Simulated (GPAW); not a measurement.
**Ballistic transport through ethene-1,2-dithiol between two Pt chains, from relaxation to T(E)**

Aim: the conductance of ethene-1,2-dithiol between two Pt chains after relaxation, and whether geometry, basis or functional moves it most.

Program: GPAW 26.7.0. Level of theory: GPAW LCAO, PAW setups; relaxation of the junction within the symmetry of its start, lead ends held, in the first sound run; inputs show where later runs differ. Results are calculated unless marked as measured.

## 1. The structure

The cell holds 22 atoms: 16 Pt, 2 S, 2 H and 2 C. Its edges and angles: a = 9.427 Å, b = 9.000 Å, c = 42.874 Å, α = 90.0°, β = 90.0°, γ = 90.0°. Regions: left lead, 8 atoms (8 Pt); channel, 6 atoms (2 S, 2 H and 2 C); right lead, 8 atoms (8 Pt). Vacuum lies along a and b. The structure is stacked along c, and the current runs across the ab planes.

## 2. Relaxation

Transmission follows bond lengths closely, so the atoms between the held lead ends are relaxed first, within whatever symmetry the start has.

The input, run.py:

```python
import json
from ase import Atoms
from ase.constraints import FixAtoms
from ase.optimize import BFGS
from gpaw import GPAW, FermiDirac

device = Atoms(
    ['Pt', 'Pt', 'Pt', 'Pt', 'Pt', 'Pt', 'Pt', 'Pt', 'S', 'H', 'C', 'C', 'H', 'S', 'Pt', 'Pt', 'Pt', 'Pt', 'Pt', 'Pt', 'Pt', 'Pt'],
    positions=[
        [4.71350, 4.50000, 1.20000],
        [4.71350, 4.50000, 3.60000],
        [4.71350, 4.50000, 6.00000],
        [4.71350, 4.50000, 8.40000],
        [4.71350, 4.50000, 10.80000],
        [4.71350, 4.50000, 13.20000],
        [4.71350, 4.50000, 15.60000],
        [4.71350, 4.50000, 18.00000],
        [3.25000, 4.50000, 19.83866],
        [6.02639, 4.50000, 20.62641],
        [4.04688, 4.50000, 21.37522],
        [5.38012, 4.50000, 21.49896],
        [3.40061, 4.50001, 22.24778],
        [6.17699, 4.50001, 23.03553],
        [4.71350, 4.50000, 24.87419],
        [4.71350, 4.50000, 27.27419],
        [4.71350, 4.50000, 29.67419],
        [4.71350, 4.50000, 32.07419],
        [4.71350, 4.50000, 34.47419],
        [4.71350, 4.50000, 36.87419],
        [4.71350, 4.50000, 39.27419],
        [4.71350, 4.50000, 41.67419]],
    cell=[[9.42699, 0.0, 0.0], [0.0, 9.0, 0.0], [0.0, 0.0, 42.87419]],
    pbc=True)

device.set_constraint(FixAtoms([0, 1, 2, 3, 4, 5, 6, 15, 16, 17, 18, 19, 20, 21]))
device.calc = GPAW(mode='lcao', basis='dzp', xc='PBE', h=0.18,
                   kpts={'size': (1, 1, 2), 'gamma': True},
                   symmetry={'tolerance': 1e-3, 'extra_ids': [1, 1, 1, 1, 1, 1, 1, 0, 0, 0, 0, 0, 0, 0, 0, 1, 1, 1, 1, 1, 1, 1]},
                   occupations=FermiDirac(0.1), maxiter=250,
                   mixer=dict(beta=0.1, nmaxold=8, weight=100.0),
                   convergence=dict(density=0.0001), txt='relax.txt')
path = []
opt = BFGS(device, maxstep=0.15)
opt.attach(lambda: path.append((device.get_potential_energy(), device.positions.tolist(), device.get_forces().tolist())))
relaxed = bool(opt.run(fmax=0.05, steps=50))
json.dump(dict(relaxed=relaxed, path=path, positions=device.positions.tolist(), moments=device.get_magnetic_moments().tolist(),
               forces=device.get_forces(apply_constraint=False).tolist()), open('result.json', 'w'))
```

On the command line:

```console
OMP_NUM_THREADS=1 OPENBLAS_NUM_THREADS=1 python run.py
```

The log of the run:

```text
Step          Energy          fmax
BFGS:    0      -79.360823        2.775388
BFGS:    1      -79.563703        1.143714
BFGS:    2      -79.648011        0.600822
BFGS:    3      -79.682741        0.491107
BFGS:    4      -79.693144        0.403000
BFGS:    5      -79.713438        0.430330
BFGS:    6      -79.729833        0.524971
BFGS:    7      -79.751138        0.435721
BFGS:    8      -79.772849        0.558900
BFGS:    9      -79.800753        0.791083
BFGS:   10      -79.839238        0.767879
BFGS:   11      -79.885284        0.704074
BFGS:   12      -79.914106        0.628001
BFGS:   13      -79.966452        0.455814
BFGS:   14      -80.022874        0.950947
BFGS:   15      -80.081061        0.805577
BFGS:   16      -80.124452        0.465541
BFGS:   17      -80.130926        0.540683
BFGS:   18      -80.139485        0.181166
BFGS:   19      -80.140656        0.186497
BFGS:   20      -80.143906        0.161276
BFGS:   21      -80.145965        0.252722
BFGS:   22      -80.149185        0.096383
BFGS:   23      -80.150260        0.011413
```

It took 46 min on 1 thread of Arm Neoverse V1, shared host; peak memory 2.1 GiB.

The steps of the relaxation (22 of 24):

```csv
step,energy less that of the first step (eV),largest force (eV/Å)
1,0.0000,2.7754
2,-0.2065,1.1437
3,-0.2915,0.6008
4,-0.3266,0.4911
5,-0.3364,0.4030
6,-0.3553,0.4303
8,-0.3907,0.4357
9,-0.4121,0.5589
10,-0.4404,0.7911
11,-0.4798,0.7679
12,-0.5299,0.7041
13,-0.5612,0.6280
14,-0.6160,0.4558
15,-0.6745,0.9509
16,-0.7327,0.8056
17,-0.7737,0.4655
19,-0.7878,0.1812
20,-0.7893,0.1865
21,-0.7930,0.1613
22,-0.7931,0.2527
23,-0.7969,0.0964
24,-0.7969,0.0114
```

The atoms that moved most (Å):

```csv
atom,dx,dy,dz,length
Pt8,0.722,0.000,-0.039,0.723
Pt15,-0.722,0.000,0.039,0.723
S14,-0.534,0.000,0.428,0.684
S9,0.534,0.000,-0.428,0.684
H10,0.240,0.000,0.560,0.609
H13,-0.240,0.000,-0.560,0.609
C11,0.056,0.000,-0.281,0.287
C12,-0.056,0.000,0.281,0.287
```

Final coordinates:

```cif
data_structure
_symmetry_space_group_name_H-M 'P 1'
_symmetry_Int_Tables_number 1
_cell_length_a 9.4270
_cell_length_b 9.0000
_cell_length_c 42.8742
_cell_angle_alpha 90.000
_cell_angle_beta 90.000
_cell_angle_gamma 90.000
_cell_volume 3637.57
loop_
_atom_site_label
_atom_site_type_symbol
_atom_site_fract_x
_atom_site_fract_y
_atom_site_fract_z
_atom_site_occupancy
Pt1 Pt 0.50000 0.50000 0.02799 1
Pt2 Pt 0.50000 0.50000 0.08397 1
Pt3 Pt 0.50000 0.50000 0.13994 1
Pt4 Pt 0.50000 0.50000 0.19592 1
Pt5 Pt 0.50000 0.50000 0.25190 1
Pt6 Pt 0.50000 0.50000 0.30788 1
Pt7 Pt 0.50000 0.50000 0.36386 1
Pt8 Pt 0.57658 0.50000 0.41892 1
S9 S 0.40136 0.50000 0.45273 1
H10 H 0.66478 0.50000 0.49415 1
C11 C 0.43527 0.50000 0.49200 1
C12 C 0.56473 0.50000 0.50800 1
H13 H 0.33522 0.50000 0.50585 1
S14 S 0.59864 0.50000 0.54727 1
Pt15 Pt 0.42342 0.50000 0.58108 1
Pt16 Pt 0.50000 0.50000 0.63614 1
Pt17 Pt 0.50000 0.50000 0.69212 1
Pt18 Pt 0.50000 0.50000 0.74810 1
Pt19 Pt 0.50000 0.50000 0.80408 1
Pt20 Pt 0.50000 0.50000 0.86006 1
Pt21 Pt 0.50000 0.50000 0.91603 1
Pt22 Pt 0.50000 0.50000 0.97201 1
```

The relaxation lowered the energy of the cell by 0.797 eV (energies extrapolated to zero smearing; the optimiser's log prints free energies). The largest force left on a free atom is 0.011 eV/Å.

## 3. GPAW, dzp

The script solves lead and junction separately, takes H and S in the orbital basis, and joins semi-infinite leads through their self-energies; the dzp basis is the working standard.

This step: GPAW LCAO, PAW setups; Landauer transmission from Green's functions with principal layers (ASE), zero bias (GPAW 26.7.0).

The input, run.py:

```python
import json
import numpy as np
from ase import Atoms
from ase.transport.calculators import TransportCalculator
from gpaw import GPAW, FermiDirac
from gpaw.lcao.tools import get_lcao_hamiltonian
from scipy.linalg import eigh

# The junction with lead layers at both ends, along the third cell vector
device = Atoms(
    ['Pt', 'Pt', 'Pt', 'Pt', 'Pt', 'Pt', 'Pt', 'Pt', 'S', 'H', 'C', 'C', 'H', 'S', 'Pt', 'Pt', 'Pt', 'Pt', 'Pt', 'Pt', 'Pt', 'Pt'],
    positions=[
        [4.71350, 4.50000, 1.20000],
        [4.71350, 4.50000, 3.60000],
        [4.71350, 4.50000, 6.00000],
        [4.71350, 4.50000, 8.40000],
        [4.71350, 4.50000, 10.80000],
        [4.71350, 4.50000, 13.20000],
        [4.71350, 4.50000, 15.60000],
        [5.43545, 4.50000, 17.96099],
        [3.78359, 4.50000, 19.41049],
        [6.26686, 4.50000, 21.18609],
        [4.10332, 4.50000, 21.09423],
        [5.32368, 4.50000, 21.77995],
        [3.16014, 4.50001, 21.68810],
        [5.64340, 4.50001, 23.46370],
        [3.99155, 4.50000, 24.91320],
        [4.71350, 4.50000, 27.27419],
        [4.71350, 4.50000, 29.67419],
        [4.71350, 4.50000, 32.07419],
        [4.71350, 4.50000, 34.47419],
        [4.71350, 4.50000, 36.87419],
        [4.71350, 4.50000, 39.27419],
        [4.71350, 4.50000, 41.67419]],
    cell=[[9.42699, 0.0, 0.0], [0.0, 9.0, 0.0], [0.0, 0.0, 42.87419]],
    pbc=True)

# One principal layer of the lead: the first 5 atoms of the device
lead = Atoms(
    ['Pt', 'Pt', 'Pt', 'Pt', 'Pt'],
    positions=[
        [4.71350, 4.50000, 1.20000],
        [4.71350, 4.50000, 3.60000],
        [4.71350, 4.50000, 6.00000],
        [4.71350, 4.50000, 8.40000],
        [4.71350, 4.50000, 10.80000]],
    cell=[[9.42699, 0.0, 0.0], [0.0, 9.0, 0.0], [0.0, 0.0, 12.0]],
    pbc=True)

settings = dict(mode='lcao', basis='dzp', xc='PBE', h=0.2,
                occupations=FermiDirac(0.1), maxiter=250,
                mixer=dict(beta=0.1, nmaxold=8, weight=100.0),
                convergence=dict(density=0.0001))
energies = np.arange(-2, 2 + 1e-9, 0.025)
eta = 0.0001
n1, n2 = 1, 1
# k and -k transmit alike, so half of the mesh across the current serves
mesh = [(i, j) for i in range(n1) for j in range(n2) if (i, j) <= (-i % n1, -j % n2)]
weights = np.array([1 if (i, j) == (-i % n1, -j % n2) else 2 for i, j in mesh]) / (n1 * n2)

# [... helper functions left out ...]
fermi_lead = ground_state(lead, (1, 1, 10), 'lead.txt')
fermi_device = ground_state(device, (1, 1, 2), 'device.txt')
# [... loop over the mesh left out, but for ...]
        # Shift the lead onto the potential of the device's first layer
        shift = ((H[:, 0, 0] - H0[:, 0, 0]) / S0[0, 0]).real.mean()
# [...]
kT = 8.617333e-5 * 300
bias = [0.1, 0.2, 0.5, 1.0, 1.5, 2.0]
# [... integrals and printing left out ...]
```

The log of the run:

```text
basis functions: device 494, principal layer 135
Fermi level: lead -4.5969 eV, device -4.3288 eV; lead shifted by 0.0013 eV
largest coupling past the next layer 8.09e-06 eV, largest misfit of the first layer 0.223 eV
  E-E_F (eV)   T (one spin)  [channel counts left out]
    -2.000    6.5365e-01
    -1.975    6.2216e-01
    -1.950    5.9669e-01
    -1.925    5.7527e-01
    -1.900    5.5640e-01
    -1.875    5.3899e-01
    -1.850    5.2220e-01
    -1.825    5.0545e-01
    -1.800    4.8833e-01
    -1.775    4.7056e-01
    -1.750    4.5198e-01
    -1.725    4.3253e-01
    -1.700    4.1220e-01
    -1.675    3.9106e-01
    -1.650    3.6919e-01
    -1.625    3.4671e-01
[...]
1.825    2.7070e-02
     1.850    3.2382e-02
     1.875    3.7939e-02
     1.900    4.3652e-02
     1.925    4.9424e-02
     1.950    5.5161e-02
     1.975    6.0769e-02
     2.000    6.6162e-02
conductance at 300 K: 0.26214 G0 a cell; thermopower -60.85 uV/K
current from the zero-bias T(E) at 0.1 V: 2.1108 uA
current from the zero-bias T(E) at 0.2 V: 4.69 uA
current from the zero-bias T(E) at 0.5 V: 15.038 uA
current from the zero-bias T(E) at 1.0 V: 26.374 uA
current from the zero-bias T(E) at 1.5 V: 30.233 uA
current from the zero-bias T(E) at 2.0 V: 34.063 uA
```

Elapsed: 4.4 min, on 1 thread; peak memory 1.7 GiB.

Numbers from this step:

```
conductance                                    : 0.2621 G₀
thermopower                                    : -60.85 μV/K
largest coupling past the next principal layer : 8.09e-6 eV
largest misfit of the first principal layer    : 0.2233 eV
shift that aligns the lead                     : 0.001270 eV
basis functions of the junction                : 494
basis functions of a principal layer           : 135
transmission at the Fermi level (one spin)     : 0.2351
```

One spin. The transmission, zone mean by energy, zero at the Fermi level:

energy (eV), transmission, zone mean and a bar:
```
   -2.000       0.65 ##################
   -1.900       0.56 ###############
   -1.800       0.49 #############
   -1.700       0.41 ###########
   -1.600       0.32 #########
   -1.500       0.26 #######
   -1.400       0.19 #####
   -1.300       0.15 ####
   -1.200       0.52 ##############
   -1.150       1.10 ##############################
   -1.100       0.41 ###########
   -1.000       0.17 #####
   -0.900       0.19 #####
   -0.800       0.13 ####
   -0.700       0.16 ####
   -0.600       0.14 ####
   -0.500       0.14 ####
   -0.400       0.70 ###################
   -0.300       0.21 ######
   -0.200       0.09 ###
   -0.100       0.13 ####
    0.000       0.24 ######
    0.100       0.60 ################
    0.175       1.05 #############################
    0.200       0.97 ##########################
    0.300       0.34 #########
    0.400       0.14 ####
    0.500       0.08 ##
    0.600       0.05 #
    0.700       0.03 #
    0.800       0.03 #
    0.900       0.03 #
    1.000       0.03 #
    1.100       0.03 #
    1.200       0.02 #
    1.300       0.02 
    1.400       0.01 
    1.500       0.00 
    1.600       0.00 
    1.700       0.01 
    1.800       0.02 #
    1.900       0.04 #
    2.000       0.07 ##
```

Not self-consistent under bias; the bias window is split evenly. Table of current through one cell, from the zero-bias transmission by bias:

```csv
bias (V),"current through one cell, from the zero-bias transmission (μA)"
0.100,2.11
0.200,4.69
0.500,15.0
1.000,26.4
1.500,30.2
2.000,34.1
```

The transmission of the three most open eigenchannels by energy, zero at the Fermi level:

```csv
energy (eV),channel 1,channel 2,channel 3
-2.000,0.419,0.231,0.00356
-1.900,0.436,0.116,0.00414
-1.800,0.419,0.0648,0.00480
-1.700,0.367,0.0396,0.00558
-1.600,0.291,0.0264,0.00650
-1.500,0.236,0.0194,0.00848
-1.400,0.166,0.0168,0.0111
-1.300,0.108,0.0228,0.0216
-1.200,0.372,0.0796,0.0723
-1.100,0.244,0.0935,0.0708
-1.000,0.0700,0.0510,0.0440
-0.900,0.119,0.0420,0.0309
-0.800,0.0713,0.0389,0.0195
-0.700,0.115,0.0332,0.0139
-0.600,0.0966,0.0344,0.00866
-0.500,0.101,0.0315,0.00628
-0.400,0.664,0.0271,0.00609
-0.300,0.169,0.0412,0.00250
-0.200,0.0484,0.0438,0.00185
-0.100,0.0777,0.0505,0.00173
0.000,0.180,0.0536,0.00141
0.100,0.547,0.0543,9.8e-4
0.200,0.914,0.0532,5.9e-4
0.300,0.285,0.0584,2.5e-4
0.400,0.0969,0.0429,1.8e-4
0.500,0.0399,0.0349,1.3e-4
0.600,0.0303,0.0159,8.9e-5
0.700,0.0278,0.00274,2.6e-5
0.800,0.0321,2.1e-10,6.3e-12
0.900,0.0324,2.1e-10,0
1.000,0.0308,2.0e-10,0
1.100,0.0273,2.0e-10,0
1.200,0.0220,2.0e-10,0
1.300,0.0151,2.0e-10,0
1.400,0.00757,2.2e-10,0
1.500,0.00160,2.9e-10,0
1.600,3.1e-4,1.8e-12,0
1.700,0.00680,9.0e-11,0
1.800,0.0221,1.0e-10,0
1.900,0.0437,1.0e-10,0
2.000,0.0662,9.4e-11,0
```

Couplings past the next layer reach 8.1e-6 eV, small enough to drop; the matrix elements of the cell's first layer differ from the bulk lead's by up to 0.22 eV. That layer keeps its own values in the calculation, and only beyond it is the lead taken as perfect. The Fermi levels of lead and junction count from different zeros of potential, one for each periodic cell; with both set to zero, the small remaining shift is what aligns them. Without spin-orbit coupling, which is large for these atoms, channel counts and T are those of the scalar-relativistic bands. By hand: G = 0.2621 × 77.48 μS = 20.3 μS, a resistance of 49.2 kΩ; at 0.1 V a linear junction would pass 2.03 μA, and the integral over the bias window gives 2.11 μA. Mott's formula, S = -(π²/3)(k_B²T/e) d ln T/dE, has the prefactor 7.33 μV/K·eV at 300 K; T = 0.1970 at -0.025 eV and 0.2872 at 0.025 eV give a slope of 7.53 per eV and S = -55.2 μV/K, beside -60.8 μV/K from the thermal integral, which interpolates the same grid.

## 4. Single-zeta polarised basis

The second zeta is dropped, the polarisation orbitals stay.

run.py: that of step 3 with these lines changed.

```diff
@@ -49,3 +49,3 @@
 
-settings = dict(mode='lcao', basis='dzp', xc='PBE', h=0.2,
+settings = dict(mode='lcao', basis='szp(dzp)', xc='PBE', h=0.2,
                 occupations=FermiDirac(0.1), maxiter=250,
```

The log of the run:

```text
basis functions: device 284, principal layer 75
Fermi level: lead -4.7229 eV, device -4.5259 eV; lead shifted by 0.0023 eV
largest coupling past the next layer 8.13e-06 eV, largest misfit of the first layer 0.224 eV
  E-E_F (eV)   T (one spin)  [channel counts left out]
    -2.000    5.6035e-01
    -1.975    5.4339e-01
    -1.950    5.2939e-01
    -1.925    5.1727e-01
    -1.900    5.0619e-01
    -1.875    4.9550e-01
    -1.850    4.8469e-01
    -1.825    4.7338e-01
    -1.800    4.6128e-01
    -1.775    4.4819e-01
    -1.750    4.3400e-01
    -1.725    4.1863e-01
    -1.700    4.0210e-01
    -1.675    3.8445e-01
    -1.650    3.6581e-01
    -1.625    3.4631e-01
[...]
1.825    1.3606e-02
     1.850    1.6484e-02
     1.875    1.9570e-02
     1.900    2.2834e-02
     1.925    2.6240e-02
     1.950    2.9749e-02
     1.975    3.3322e-02
     2.000    3.6921e-02
conductance at 300 K: 0.35881 G0 a cell; thermopower -69.51 uV/K
current from the zero-bias T(E) at 0.1 V: 2.8925 uA
current from the zero-bias T(E) at 0.2 V: 6.3149 uA
current from the zero-bias T(E) at 0.5 V: 15.704 uA
current from the zero-bias T(E) at 1.0 V: 25.691 uA
current from the zero-bias T(E) at 1.5 V: 29.044 uA
current from the zero-bias T(E) at 2.0 V: 32.492 uA
```

Run time: 2.2 min. Hardware: 1 thread; peak memory 1.6 GiB.

This step gave:

```
conductance                                    : 0.3588 G₀
thermopower                                    : -69.51 μV/K
largest coupling past the next principal layer : 8.13e-6 eV
largest misfit of the first principal layer    : 0.2240 eV
shift that aligns the lead                     : 0.002270 eV
basis functions of the junction                : 284
basis functions of a principal layer           : 75
transmission at the Fermi level (one spin)     : 0.3141
```

One spin. Transmission, zone mean against energy, zero at the Fermi level:

energy (eV), transmission, zone mean and a bar:
```
   -2.000       0.56 ################
   -1.800       0.46 #############
   -1.600       0.33 #########
   -1.400       0.19 #####
   -1.200       0.41 ############
   -1.150       1.00 #############################
   -1.000       0.17 #####
   -0.800       0.12 ###
   -0.600       0.11 ###
   -0.400       0.75 ######################
   -0.200       0.09 ###
    0.000       0.31 #########
    0.125       1.04 ##############################
    0.200       0.60 #################
    0.400       0.10 ###
    0.600       0.03 #
    0.800       0.02 #
    1.000       0.02 #
    1.200       0.01 
    1.400       0.00 
    1.600       0.00 
    1.800       0.01 
    2.000       0.04 #
```

Not self-consistent under bias; the bias window is split evenly. Current through one cell, from the zero-bias transmission against bias:

```csv
bias (V),"current through one cell, from the zero-bias transmission (μA)"
0.100,2.89
0.200,6.31
0.500,15.7
1.000,25.7
1.500,29.0
2.000,32.5
```

The transmission of the three most open eigenchannels by energy, zero at the Fermi level:

```csv
energy (eV),channel 1,channel 2,channel 3
-2.000,0.375,0.181,0.00363
-1.900,0.397,0.104,0.00424
-1.800,0.391,0.0658,0.00494
-1.700,0.352,0.0446,0.00577
-1.600,0.287,0.0325,0.00676
-1.500,0.210,0.0261,0.00804
-1.400,0.154,0.0245,0.0107
-1.300,0.0998,0.0358,0.0155
-1.200,0.313,0.0604,0.0379
-1.100,0.249,0.110,0.0455
-1.000,0.0639,0.0612,0.0437
-0.900,0.0937,0.0435,0.0335
-0.800,0.0588,0.0401,0.0211
-0.700,0.0965,0.0342,0.0150
-0.600,0.0697,0.0333,0.00956
-0.500,0.121,0.0271,0.00732
-0.400,0.715,0.0240,0.00773
-0.300,0.122,0.0381,0.00276
-0.200,0.0472,0.0433,0.00183
-0.100,0.0958,0.0455,0.00164
0.000,0.264,0.0484,0.00131
0.100,0.872,0.0490,8.9e-4
0.200,0.555,0.0476,5.2e-4
0.300,0.163,0.0519,1.8e-4
0.400,0.0618,0.0347,1.4e-4
0.500,0.0276,0.0257,9.2e-5
0.600,0.0235,0.00829,4.7e-5
0.700,0.0236,5.5e-10,8.5e-12
0.800,0.0246,3.6e-12,0
0.900,0.0235,3.6e-12,0
1.000,0.0214,3.6e-12,0
1.100,0.0182,3.7e-12,0
1.200,0.0141,3.9e-12,0
1.300,0.00937,4.5e-12,0
1.400,0.00464,6.3e-12,0
1.500,0.00105,1.6e-11,0
1.600,9.3e-5,8.8e-11,0
1.700,0.00318,0,0
1.800,0.0110,0,0
1.900,0.0228,0,0
2.000,0.0369,0,0
```

The conductance, 0.359 G₀, lies 37 % above that of the dzp run.

[end of part 1 of 2]

[Logs are printed without paths, hosts, clocks, repeated set-up lines and the standing remarks that a program may print on its own settings, such as how far it seeks lower states.]

[Hosts, paths, dates, database ids (printed as entryN), source tags and the programs' standing remarks are cut or masked in the printed files.]
